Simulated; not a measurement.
# Changing one interface of TaC/MoSe2/TaC, part 3 of 7

The clean TaC/MoSe2/TaC junction against two with a changed interface. Both electrodes are TaC rock salt(111); the barrier is MoSe2 3R layers (two layers in the relaxed core). In the first transport cell, after relaxation, the nearest pair of electrode and barrier is Ta–Se at 2.59 Å, along the normal, at the lower face and Ta–Se at 2.60 Å, along the normal, at the upper one. Added layers are forced onto the same net, whatever their own spacing. All share a net of side 3.3 Å, which strains the lower electrode by +4.2 % and the barrier by +0.0 %, against typed lattice constants near PBE's. The first steps treat the bulk electrodes alone.

PBE+D3(BJ) DFT, plane waves, PAW files (the session's first sound run).

So far. Step 3 (Relaxing the interfaces, 14 atoms): The largest force component on a free atom ends at 0.014 eV/Å. The work functions of the outer faces are 6.38 and 6.36 eV.

## 4. T(E) of the junction, inserted clean, atomic planes in the barrier 6

This step: PBE DFT, plane waves, PAW files; ballistic transmission by layer matching between semi-infinite leads.

System of this step: TaC/MoSe2/TaC. The cell holds 36 atoms: 16 Ta, 14 C, 4 Se and 2 Mo. Cell: a = 3.300 Å, b = 3.300 Å, c = 62.945 Å, α = 90.0°, β = 90.0°, γ = 120.0°. Regions: left electrode, 15 atoms (8 Ta and 7 C); barrier, 6 atoms (4 Se and 2 Mo); right electrode, 15 atoms (8 Ta and 7 C). Vacuum lies along c.

The relaxed core is set between ideal electrode layers (this cell holds 6 atomic planes between the electrodes; where that differs from the relaxed slab, whole periods were copied in or cut out without a new relaxation), which the solver continues as semi-infinite leads. A wide energy window on a coarse mesh (12×12) shows where the Fermi level lies against the barrier's bands; the projected density of states shows how far the metals' states reach in.

input.yaml

```yaml
crystal:
  lattice:
    - [3.3, 0.0, 0.0]
    - [-1.65, 2.8578838325, 0.0]
    - [0.0, 0.0, 62.9454534826]
  atoms:
    - { symbol: Ta, position: [0.33333333, 0.66666667, 0.1112073964] }
    - { symbol: C, position: [0.66666667, 0.33333333, 0.1308837969] }
    - { symbol: Ta, position: [0.0, 0.0, 0.1505601973] }
    - { symbol: C, position: [0.33333333, 0.66666667, 0.1702365978] }
    - { symbol: Ta, position: [0.66666667, 0.33333333, 0.1899129982] }
    - { symbol: C, position: [0.0, 0.0, 0.2095893986] }
    - { symbol: Ta, position: [0.33333333, 0.66666667, 0.2292657991] }
    - { symbol: C, position: [0.66666667, 0.33333333, 0.2489421995] }
    - { symbol: Ta, position: [0.0, 0.0, 0.2686186] }
    - { symbol: C, position: [0.33333333, 0.66666667, 0.2882950004] }
    - { symbol: Ta, position: [0.66666667, 0.33333333, 0.3079714008] }
    - { symbol: C, position: [0.0, 0.0, 0.3276478013] }
    - { symbol: Ta, position: [0.33333333, 0.66666667, 0.3473242017] }
    - { symbol: C, position: [0.66666667, 0.33333333, 0.3670006022] }
    - { symbol: Ta, position: [0.0, 0.0, 0.3817012133] }
    - { symbol: Se, position: [0.0, 0.0, 0.4227696118] }
    - { symbol: Mo, position: [0.66666667, 0.33333333, 0.4496748673] }
    - { symbol: Se, position: [0.0, 0.0, 0.4760726572] }
    - { symbol: Se, position: [0.66666667, 0.33333333, 0.5231338582] }
    - { symbol: Mo, position: [0.33333333, 0.66666667, 0.5495315274] }
    - { symbol: Se, position: [0.66666667, 0.33333333, 0.5764894052] }
    - { symbol: Ta, position: [0.66666667, 0.33333333, 0.6178302337] }
    - { symbol: C, position: [0.0, 0.0, 0.6329993978] }
    - { symbol: Ta, position: [0.33333333, 0.66666667, 0.6526757983] }
    - { symbol: C, position: [0.66666667, 0.33333333, 0.6723521987] }
    - { symbol: Ta, position: [0.0, 0.0, 0.6920285992] }
    - { symbol: C, position: [0.33333333, 0.66666667, 0.7117049996] }
    - { symbol: Ta, position: [0.66666667, 0.33333333, 0.7313814] }
    - { symbol: C, position: [0.0, 0.0, 0.7510578005] }
    - { symbol: Ta, position: [0.33333333, 0.66666667, 0.7707342009] }
    - { symbol: C, position: [0.66666667, 0.33333333, 0.7904106014] }
    - { symbol: Ta, position: [0.0, 0.0, 0.8100870018] }
    - { symbol: C, position: [0.33333333, 0.66666667, 0.8297634022] }
    - { symbol: Ta, position: [0.66666667, 0.33333333, 0.8494398027] }
    - { symbol: C, position: [0.0, 0.0, 0.8691162031] }
    - { symbol: Ta, position: [0.33333333, 0.66666667, 0.8887926036] }
kpoints:
  mp_grid: { grid: [12, 12, 1] }
scf:
  occupations: { method: fermi_dirac, width: 0.1 }
  max_iter: 150
hamiltonian:
  xc: pbe
output:
  transmission:
    kmesh: [12, 12]
    e_range: [-2.5, 2.5]
    de: 0.1
    leads: [[6, 8], [28, 30]]
  dos: { projected: true, e_range: [-6, 5], de: 0.05 }
  write_potential: true
  write_density: true
  volumetric_format: npy
```

Run with:

```
dft run input.yaml --threads 4 --pin off --max-ram 10240MiB --backend cpu --events-out ev --progress --plain --runs-dir out
```

Numbers of over 12 decimals in the logs are rounded to 6 here.

What it wrote:

```text
[...]
Crystal: 36 atoms, lattice volume = 593.640 Å³
Basis set: ecut = 420 eV, 11779 PW (Γ)
Bands: 214, of which v1, the nominal top of the filled ones, is band 178 counted from 1 (177 counted from 0)
Symmetry: 6 space group operations
[...]
k-points: 19 of 144 (time reversal used)
[...]
SCF iter   1: F=—  HF=-194233.112673 eV  |F-HF|=—  |Δ(HF+E_count)|=         —  Δρ=1.10e-2  dr2=5.26e1  ethr=1.77e-3  ⟨swp⟩=7.2  Hψ=17850  notcnv=0
[...]
SCF iter  12: F=-194232.498334 eV  HF=-194232.498334 eV  |F-HF|=6.52e-9  |Δ(HF+E_count)|=   3.49e-9  Δρ=6.83e-7  dr2=9.90e-9  ethr=2.81e-11  ⟨swp⟩=3.0  Hψ=7321  notcnv=0
SCF 1 converged in 12 iterations: F = -194232.498334 eV  dr2 = 9.90e-9
[...]
transmission: 125 of 1235 steps passed
transmission: 247 of 1235 steps passed
[...]
transmission: 1235 of 1235 steps passed
WARN: The output density's exchange-correlation potential varies sharply where the density is thin. Do not read a vacuum level from v_tot or v_xc, or from such a field of the output density. On a cell that repeats whose density bears no net charge and no dipole along the vacuum's axis use v_es (v_loc + v_h of the components); under efield.dipole_correction with no amplitude use v_es + v_field, which holds any externa [...]
SCF converged after 12 iterations
Free energy (F): -194232.498334 eV
[...]
Internal energy: -194232.044080 eV  (E = F + TS)
E sigma→0 (E₀):  -194232.271207 eV
Entropy (-TS):   -0.454254 eV (-12.618 meV/atom)
Fermi energy:    13.353239 eV
[...]
--- Band table (eV; the first three rows and the last of 19) ---
  k-point 0: bands = [... 174 lower, 12.6980, 12.7154, 12.7154, 12.7408, 12.7452, 12.7609, 13.0034, 13.0108, ... 32 higher]
  k-point 1: bands = [... 174 lower, 12.5559, 12.6417, 12.8340, 12.8446, 13.0566, 13.0682, 13.1701, 13.1762, ... 32 higher]
  k-point 2: bands = [... 174 lower, 12.5855, 12.6077, 12.8924, 12.9178, 12.9702, 12.9889, 13.4570, 13.4705, ... 32 higher]
  k-point 18: bands = [... 174 lower, 13.4793, 13.5196, 13.6820, 13.6900, 13.7780, 13.7881, 13.8867, 13.9325, ... 32 higher]
--- Transmission ---
  basis      : 85 plane waves across, 65 finite elements along
  points     : 19, standing for a mesh of 12 x 12
  energies   : 51 from -2.500000 to 2.500000 eV about the Fermi level, 0.100000 eV apart; the leads are filled to 0.000000 eV, and channels, transmission and decay are at 0.000000 eV
  crystal 0  : Ta1C1, at the sites [6, 8], period 2.4771 Å, over 17.34 Å; its Hamiltonian steps by up to 77.2 meV: too much for a lead, lay more layers or, if its atoms are ordered, name the step of that order
    offset         : up to 0.0000 Å between an atom of the period and one for which it stands
    channels       : 1.416667e0 a spin
    conductance    : none, the energies end too early or step too widely for 300 K: set another output.transmission.e_range or a lower de, or, where they end at an eighth of basis.ecutwfc, a higher one
    slowest decay  : 0.1367 /Å at (0.3333, 0.3333)
[...]
channels       : 1.416667e0 a spin
[...]
slowest decay  : 0.1394 /Å at (0.3333, 0.3333)
  junction   : crystal 0 to crystal 1, 16.82 to 45.95 Å
    transmission   : 6.606718e-2 a spin
[...]
```

Run time: 4.5 min. Hardware: 4 threads of Arm Neoverse V1, shared host; peak memory 4.3 GiB.

Reading the cycles: dr2 is the Hartree energy of the density residual (eV), the measure of convergence; HF is the Harris–Foulkes estimate of the energy, which meets the free energy F at convergence.

This step gave:

```yaml
free_energy: -194232.4983 eV
fermi_energy: 13.35 eV
level_to_which_the_leads_are_filled: 0 eV from the Fermi level
transmission_at_the_fermi_level_a_spin_zone_mean: 0.06607
channels_of_the_lower_lead: 1.417
channels_of_the_upper_lead: 1.417
potential_step_in_the_lower_lead: 77.2 meV
potential_step_in_the_upper_lead: 83.1 meV
```

One spin. The transmission, zone mean by energy, zero at the Fermi level:

| energy (eV) | transmission, zone mean |
| --- | --- |
| -2.50 | 0.0426 |
| -2.30 | 0.00203 |
| -2.00 | 4.0e-5 |
| -1.80 | 0.0685 |
| -1.50 | 0.00269 |
| -1.30 | 7.6e-4 |
| -1.10 | 0.00182 |
| -0.80 | 0.00944 |
| -0.60 | 0.0113 |
| -0.40 | 0.0264 |
| -0.10 | 0.0424 |
| 0.00 | 0.0661 |
| 0.10 | 0.0619 |
| 0.40 | 0.110 |
| 0.60 | 0.151 |
| 0.80 | 0.334 |
| 1.10 | 0.278 |
| 1.30 | 0.349 |
| 1.50 | 0.279 |
| 1.70 | 0.411 |
| 1.80 | 0.292 |
| 2.00 | 0.302 |
| 2.10 | 0.328 |
| 2.30 | 0.225 |
| 2.40 | 0.283 |
| 2.50 | 0.245 |

One spin. Open channels, zone mean against energy, zero at the Fermi level:

| energy (eV) | lower lead | upper lead |
| --- | --- | --- |
| -2.50 | 0.792 | 0.792 |
| -2.40 | 0.667 | 0.708 |
| -2.20 | 0.375 | 0.375 |
| -2.10 | 0.375 | 0.375 |
| -2.00 | 0.312 | 0.312 |
| -1.80 | 0.438 | 0.438 |
| -1.70 | 0.521 | 0.521 |
| -1.60 | 0.549 | 0.549 |
| -1.40 | 0.799 | 0.799 |
| -1.30 | 0.944 | 0.944 |
| -1.10 | 1.01 | 1.01 |
| -1.00 | 1.01 | 1.01 |
| -0.90 | 1.01 | 1.01 |
| -0.70 | 1.18 | 1.18 |
| -0.60 | 1.26 | 1.26 |
| -0.50 | 1.25 | 1.25 |
| -0.30 | 1.33 | 1.33 |
| -0.20 | 1.24 | 1.24 |
| -0.10 | 1.37 | 1.37 |
| 0.00 | 1.42 | 1.42 |
| 0.10 | 1.38 | 1.38 |
| 0.20 | 1.42 | 1.42 |
| 0.30 | 1.5 | 1.5 |
| 0.50 | 1.54 | 1.54 |
| 0.60 | 1.67 | 1.62 |
| 0.70 | 1.79 | 1.79 |
| 0.90 | 1.85 | 1.85 |
| 1.00 | 1.85 | 1.85 |
| 1.10 | 1.97 | 2.01 |
| 1.30 | 1.81 | 1.81 |
| 1.40 | 1.89 | 1.89 |
| 1.60 | 2.06 | 1.97 |
| 1.70 | 2.22 | 2.22 |
| 1.80 | 2.22 | 2.22 |
| 2.00 | 2.58 | 2.58 |
| 2.10 | 2.49 | 2.49 |
| 2.20 | 2.49 | 2.49 |
| 2.40 | 2.62 | 2.62 |
| 2.50 | 2.62 | 2.53 |

Transmission over k1 and k2. At 0.0000 eV from the Fermi level; zeros and values more than six decades under the largest are shown at that floor.

log10 of the mean of each cell; the least values stand at a floor. Values, 12 rows by 12 columns:
```
-4.9 -4.1 -3.6 -0.3 -0.3 -3.6 -4.1 -4.9 -4.2 -3.2 -3.2 -4.2
-3.8 -3.6 -3.8 -0.6 -1.1 -0.6 -3.8 -3.6 -3.8 -3.2 -6.3 -3.2
-1.5 -0.3 -0.6 -3.0 -2.9 -2.9 -3.0 -0.6 -0.3 -1.5 -3.2 -3.2
-3.8 -0.3 -1.1 -2.9 -2.9 -3.9 -2.9 -2.9 -1.1 -0.3 -3.8 -4.2
-4.9 -3.6 -0.6 -2.9 -3.9 -3.7 -3.7 -3.9 -2.9 -0.6 -3.6 -4.9
-5.0 -4.1 -3.8 -3.0 -2.9 -3.7 -6.3 -3.7 -2.9 -3.0 -3.8 -4.1
-4.9 -4.9 -3.6 -0.6 -2.9 -3.9 -3.7 -3.7 -3.9 -2.9 -0.6 -3.6
-3.8 -4.2 -3.8 -0.3 -1.1 -2.9 -2.9 -3.9 -2.9 -2.9 -1.1 -0.3
-1.5 -3.2 -3.2 -1.5 -0.3 -0.6 -3.0 -2.9 -2.9 -3.0 -0.6 -0.3
-3.8 -3.2 -6.3 -3.2 -3.8 -3.6 -3.8 -0.6 -1.1 -0.6 -3.8 -3.6
-4.9 -4.2 -3.2 -3.2 -4.2 -4.9 -4.1 -3.6 -0.3 -0.3 -3.6 -4.1
-5.0 -4.9 -3.8 -1.5 -3.8 -4.9 -5.0 -4.9 -3.8 -1.5 -3.8 -4.9
```
Columns: k1 (b1) from -0.5 to 0.417; rows upwards: k2 (b2) from -0.5 to 0.417.

Open channels of the lower lead over k1 and k2. At 0.0000 eV from the Fermi level.

Ten even steps from '_' (0.00) to '@' (3.00):
```
------****--------------
------******--------__--
********----********----
--****--**--**--****----
----**----@@@@----**----
------****@@@@@@****----
------**----@@@@----**--
------****--**--**--****
**----********----******
----__--------******----
----------------****----
------**----------**----
```
Columns: k1 (b1) from -0.5 to 0.417; rows upwards: k2 (b2) from -0.5 to 0.417.

Projected DOS an atom over height of the atomic layer and energy from the Fermi level. Layers: Ta C Ta C Ta C Ta C Ta C Ta C Ta C Ta Se Mo Se Se Mo Se Ta C Ta C Ta C Ta C Ta C Ta C Ta C Ta; projections on atoms miss part of the total, and the computed bands can run out at the top of the range; a column is the mean of 3 neighbouring layers, the last of those left over.

Ten even steps from '0' (0.09 states/eV) to '9' (1.60 states/eV), each cell a mean:
```
524234532425
523226722325
322227622223
322224422223
211111111111
312120021213
401030030104
401130031104
300020010003
211113421112
000015500000
000002200000
000006600000
111115511111
211116611112
533334533335
445555565554
767643346767
499963379994
343344443343
212233332212
221224522122
```
Columns: height of the atomic layer (Å) from 8.24 to 54.7 (not evenly spaced); rows upwards: energy from the Fermi level (eV) from -6 to 1.95.

At the Fermi level the transmission is 0.066, as a zone mean for one spin on this coarse mesh. At the Fermi level the layers of this cell's barrier hold from 0.043 to 0.33 states an eV and atom. In the worse lead the potential repeats within 83 meV, which the program flags as too much for a lead, so G carries that doubt.

## 5. Conductance on a fine mesh, inserted clean, atomic planes in the barrier 6

The conductance needs T(E) within ten thermal energies of the Fermi level, on steps under 1.5 kT, and a finer mesh (30×30), since the current can rest on few wavevectors.

input.yaml: that of step 4 with these lines changed.

```diff
@@ -51,9 +51,5 @@
   transmission:
-    kmesh: [12, 12]
-    e_range: [-2.5, 2.5]
-    de: 0.1
+    kmesh: [30, 30]
+    e_range: [-0.26, 0.27]
+    de: 0.0375
     leads: [[6, 8], [28, 30]]
-  dos: { projected: true, e_range: [-6, 5], de: 0.05 }
-  write_potential: true
-  write_density: true
-  volumetric_format: npy
```

What it wrote:

```text
[...]
Crystal: 36 atoms, lattice volume = 593.640 Å³
Basis set: ecut = 420 eV, 11779 PW (Γ)
Bands: 214, of which v1, the nominal top of the filled ones, is band 178 counted from 1 (177 counted from 0)
Symmetry: 6 space group operations
[...]
k-points: 19 of 144 (time reversal used)
[...]
SCF iter   1: F=—  HF=-194233.112673 eV  |F-HF|=—  |Δ(HF+E_count)|=         —  Δρ=1.10e-2  dr2=5.26e1  ethr=1.77e-3  ⟨swp⟩=7.2  Hψ=17850  notcnv=0
[...]
SCF iter  12: F=-194232.498334 eV  HF=-194232.498334 eV  |F-HF|=6.52e-9  |Δ(HF+E_count)|=   3.49e-9  Δρ=6.83e-7  dr2=9.90e-9  ethr=2.81e-11  ⟨swp⟩=3.0  Hψ=7321  notcnv=0
SCF 1 converged in 12 iterations: F = -194232.498334 eV  dr2 = 9.90e-9
[...]
transmission: 503 of 5005 steps passed
transmission: 1001 of 5005 steps passed
[...]
transmission: 5005 of 5005 steps passed
SCF converged after 12 iterations
Free energy (F): -194232.498334 eV
[...]
Internal energy: -194232.044080 eV  (E = F + TS)
E sigma→0 (E₀):  -194232.271207 eV
Entropy (-TS):   -0.454254 eV (-12.618 meV/atom)
Fermi energy:    13.353239 eV
[...]
--- Band table (eV; the first three rows and the last of 19) ---
  k-point 0: bands = [... 174 lower, 12.6980, 12.7154, 12.7154, 12.7408, 12.7452, 12.7609, 13.0034, 13.0108, ... 32 higher]
  k-point 1: bands = [... 174 lower, 12.5559, 12.6417, 12.8340, 12.8446, 13.0566, 13.0682, 13.1701, 13.1762, ... 32 higher]
  k-point 2: bands = [... 174 lower, 12.5855, 12.6077, 12.8924, 12.9178, 12.9702, 12.9889, 13.4570, 13.4705, ... 32 higher]
  k-point 18: bands = [... 174 lower, 13.4793, 13.5196, 13.6820, 13.6900, 13.7780, 13.7881, 13.8867, 13.9325, ... 32 higher]
--- Transmission ---
  basis      : 85 plane waves across, 55 finite elements along
  points     : 91, standing for a mesh of 30 x 30
  filling    : by the input's occupations and mesh, since the crystals that have channels conduct as metals do. If one of these is a semiconductor, that mesh has misplaced its level
[...]
filled         : 21.0 meV under the level at which it is neutral
    channels       : 1.380000e0 a spin
    conductance    : 1.1345e15 S/m² at 300 K; may be off by some 0.0 % by where its bands' edges are placed, 4.1 % from the k-mesh, 0.4 % from the distance to neutral
    slowest decay  : 0.1355 /Å at (0.3333, 0.3333)
[...]
filled         : 26.7 meV under the level at which it is neutral
    channels       : 1.380000e0 a spin
[...]
slowest decay  : 0.1383 /Å at (0.3333, 0.3333)
  junction   : crystal 0 to crystal 1, 16.82 to 45.95 Å
    transmission   : 4.767758e-2 a spin
    conductance    : 3.9264e13 S/m² at 300 K (3.9157e13 on every other point, 3.9275e13 on every other energy)
    error estimate : 0.0 % from the energy spacing and 0.0 % from band edges of the leads and from resonances (wavevectors taken as independent; lower de), 15.2 % from the k-mesh, 97.5 % from the steps of its leads' Hamiltonians or their offsets (lay more layers), 5.2 % from the distance to neutral
    resistance     : 2.4586e-2 Ω µm² beyond half of each lead's own
```

Wall time 5.3 min (4 threads); peak memory 3.6 GiB; 20 min of CPU time.

This step gave:

```yaml
transmission_at_the_fermi_level_a_spin_zone_mean: 0.04768
channels_of_the_lower_lead: 1.38
channels_of_the_upper_lead: 1.38
ballistic_conductance_of_the_lower_lead: 1.13e15 S/m²
ballistic_conductance_of_the_upper_lead: 1.13e15 S/m²
junction_conductance: 3.93e13 S/m²
error_estimates_by_source_in_the_log_s_order: 0, 0, 15.2, 97.5, 5.2 %
resistance_area_product_beyond_the_leads: 0.02459 Ω um²
```

One spin. The transmission, zone mean by energy, zero at the Fermi level:

| energy (eV) | transmission, zone mean |
| --- | --- |
| -0.260 | 0.0399 |
| -0.223 | 0.0383 |
| -0.185 | 0.0398 |
| -0.147 | 0.0417 |
| -0.110 | 0.0412 |
| -0.072 | 0.0419 |
| -0.035 | 0.0444 |
| 0.003 | 0.0477 |
| 0.040 | 0.0503 |
| 0.077 | 0.0567 |
| 0.115 | 0.0566 |
| 0.152 | 0.0604 |
| 0.190 | 0.0647 |
| 0.228 | 0.0698 |
| 0.265 | 0.0739 |

One spin. The open channels, zone mean by energy, zero at the Fermi level:

| energy (eV) | lower lead | upper lead |
| --- | --- | --- |
| -0.260 | 1.27 | 1.27 |
| -0.223 | 1.29 | 1.31 |
| -0.185 | 1.32 | 1.29 |
| -0.147 | 1.35 | 1.35 |
| -0.110 | 1.37 | 1.35 |
| -0.072 | 1.34 | 1.34 |
| -0.035 | 1.38 | 1.37 |
| 0.003 | 1.38 | 1.38 |
| 0.040 | 1.37 | 1.39 |
| 0.077 | 1.41 | 1.41 |
| 0.115 | 1.42 | 1.42 |
| 0.152 | 1.44 | 1.45 |
| 0.190 | 1.46 | 1.46 |
| 0.228 | 1.47 | 1.47 |
| 0.265 | 1.51 | 1.49 |

Transmission over k1 and k2. At 0.0025 eV from the Fermi level; zeros and values more than six decades under the largest are shown at that floor.

log10 of the mean of each cell. Values, 12 rows by 16 columns:
```
-4.7 -4.3 -3.9 -1.1 -0.5 -0.6 -1.5 -4.2 -4.4 -4.8 -4.6 -3.5 -2.4 -2.7 -4.6 -4.7
-4.0 -3.9 -3.9 -1.3 -0.6 -0.6 -0.7 -3.0 -3.9 -3.9 -4.0 -4.1 -3.0 -2.9 -3.4 -4.1
-1.2 -0.7 -0.8 -1.7 -1.7 -2.2 -2.0 -1.8 -3.0 -1.2 -0.7 -0.8 -1.6 -2.6 -2.6 -2.4
-1.3 -0.4 -0.6 -1.4 -2.8 -2.7 -3.3 -2.8 -2.7 -1.5 -0.8 -0.4 -0.7 -2.9 -4.5 -3.5
-4.2 -1.2 -0.7 -1.4 -3.0 -3.2 -3.3 -3.6 -3.2 -3.4 -2.7 -1.0 -0.7 -3.1 -4.6 -4.8
-4.7 -4.1 -3.3 -2.0 -2.8 -2.9 -3.4 -4.1 -4.3 -3.5 -2.8 -2.2 -2.2 -3.6 -4.2 -4.6
-4.9 -4.6 -4.0 -1.8 -1.2 -2.5 -3.2 -3.7 -3.9 -3.8 -3.4 -2.8 -2.0 -1.3 -1.7 -4.2
-4.3 -4.5 -4.0 -1.1 -0.5 -1.2 -2.7 -2.7 -3.1 -3.5 -3.1 -2.8 -2.5 -1.0 -0.5 -1.2
-2.0 -3.0 -3.7 -1.7 -0.6 -0.4 -0.7 -1.8 -2.7 -2.9 -2.8 -2.9 -2.0 -0.9 -0.4 -0.5
-2.4 -2.4 -2.9 -2.4 -2.0 -1.3 -1.2 -3.1 -3.0 -1.2 -1.3 -1.2 -1.5 -2.1 -1.2 -1.3
-4.9 -4.5 -3.4 -2.5 -3.3 -4.6 -4.7 -4.3 -4.0 -1.4 -0.5 -0.4 -0.6 -3.2 -4.1 -4.3
-5.0 -4.7 -4.2 -2.3 -2.0 -3.3 -4.8 -4.9 -4.5 -4.3 -1.6 -0.8 -0.9 -2.9 -4.5 -4.6
```
Columns: k1 (b1) from -0.5 to 0.467; rows upwards: k2 (b2) from -0.5 to 0.467.

G = 3.9e13 S/m² (1/G = 0.0255 Ω µm²). The largest error estimate is 98 %, from the leads' potential steps. In the worse lead the potential repeats within 83 meV, which the program flags as too much for a lead, so G carries that doubt. By hand, Landauer's formula with T at one energy: G = (e²/h) ΣT / A = 3.874e-5 S × 0.0954 / 9.431 Å² = 3.9e13 S/m², with T summed over both spins. The printed value averages T over the Fermi window and is 1.0 times this.

(Part 3 of 7 ends here.)

[Logs are printed without paths, hosts, clocks, repeated set-up lines and the standing remarks that a program may print on its own settings, such as how far it seeks lower states.]

[Hosts, paths, dates, database ids (printed as entryN), source tags and the programs' standing remarks are cut or masked in the printed files.]
